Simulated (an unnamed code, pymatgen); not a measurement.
**What cell gives these lines?**

A single-phase powder gives the lines below with Co Kα (mean) X-rays, λ = 1.79026 Å. It contains Cd, As and Cr.

The pattern is calculated, not measured: kinematic powder X-ray diffraction, neutral independent atoms without anomalous dispersion, Lorentz-polarisation factor of an unpolarised beam without monochromator (pymatgen; no thermal factor). Listed are lines of intensity 0.1 or more between 0° and 105°.

```csv
2θ (°),d (Å),I
27.039,3.8290,0.3
35.361,2.9473,35.8
41.044,2.5534,100.0
41.645,2.5181,81.3
43.363,2.4229,1.8
50.873,2.0841,70.0
57.143,1.8716,14.6
61.234,1.7576,24.7
67.307,1.6153,0.1
67.341,1.6145,46.5
69.019,1.5800,1.5
74.807,1.4737,21.9
78.386,1.4165,16.1
83.554,1.3436,21.1
85.550,1.3181,6.8
89.036,1.2767,0.3
89.067,1.2763,11.6
89.464,1.2719,17.6
90.625,1.2591,0.6
95.274,1.2114,6.4
101.267,1.1578,7.1
104.874,1.1292,7.9
```

Q: What are the crystal system, the lattice parameters and the possible space groups?

A cell with tetragonal axes accounts for every line: 1/d² = (h² + k²)/a² + l²/c². Least squares over the listed lines gives 1/a² = 0.057560 and 1/c² = 0.010647 Å⁻².

| 2θ (°) | 1/d² obs | hkl | 1/d² calc |
| --- | --- | --- | --- |
| 27.039 | 0.06821 | 101 | 0.06821 |
| 35.361 | 0.11512 | 110 | 0.11512 |
| 41.044 | 0.15338 | 103 | 0.15338 |
| 41.645 | 0.15770 | 112 | 0.15771 |
| 43.363 | 0.17035 | 004 | 0.17034 |
| 50.873 | 0.23024 | 200 | 0.23024 |
| 57.143 | 0.28546 | 114 | 0.28546 |
| 61.234 | 0.32372 | 105 | 0.32372 |
| 67.307 | 0.38328 | 006 | 0.38328 |
| 67.341 | 0.38362 | 213 | 0.38362 |
| 69.019 | 0.40058 | 204 | 0.40058 |
| 74.807 | 0.46048 | 220 | 0.46048 |
| 78.386 | 0.49839 | 116 | 0.49840 |
| 83.554 | 0.55396 | 215 | 0.55396 |
| 85.550 | 0.57560 | 310 | 0.57560 |
| 89.036 | 0.61352 | 206 | 0.61351 |
| 89.067 | 0.61386 | 303 | 0.61386 |
| 89.464 | 0.61818 | 312 | 0.61818 |
| 90.625 | 0.63083 | 224 | 0.63082 |
| 95.274 | 0.68138 | 008 | 0.68138 |
| 101.267 | 0.74594 | 314 | 0.74594 |
| 104.874 | 0.78420 | 305 | 0.78420 |

Cell: a = 4.1681 Å, c = 9.6916 Å; volume 168.4 Å³.

All indices obey h+k+l=2n, so the lattice is body-centred (I). The space group sets no further condition on zones or rows. Absences alone leave I4, I-4, I4/m, I422, I4mm, I-4m2, I-42m and I4/mmm; intensities must choose among them.

The lines alone don't give the cell's content. In the model, 2 formula units of Cr2CdAs2 fill the cell, 16.8 Å³ a site, density 7.22 g/cm³.

Structure used (Cr₂CdAs₂, I4/mmm (no. 139)):

| site | atom | x | y | z |
| --- | --- | --- | --- | --- |
| 2a | Cd | 0 | 0 | 0 |
| 4e | As | 1/2 | 1/2 | 0.1293 |
| 4d | Cr | 1/2 | 0 | 1/4 |

The structure is made up (other elements in a known structure type) and was relaxed with DFT (PBEsol) in that symmetry; it need not be stable.

Measured cost of the runs behind these results (Cr2CdAs2), all on 4 threads of Intel Xeon Platinum 8488C (Sapphire Rapids), shared host:

| program | run | level | atoms | k-mesh | cutoff | wall time |
| --- | --- | --- | --- | --- | --- | --- |
| pymatgen | X-ray powder pattern | – | – | – | – | 1.2 s |
| unnamed code | cell relaxation | PBEsol, spin-polarised | 5 | 10×10×10 | 420 eV | 2.1 min |

[Logs are printed without paths, hosts, clocks, repeated set-up lines and the standing remarks that a program may print on its own settings, such as how far it seeks lower states.]

[A formula made up here can match a known compound.]
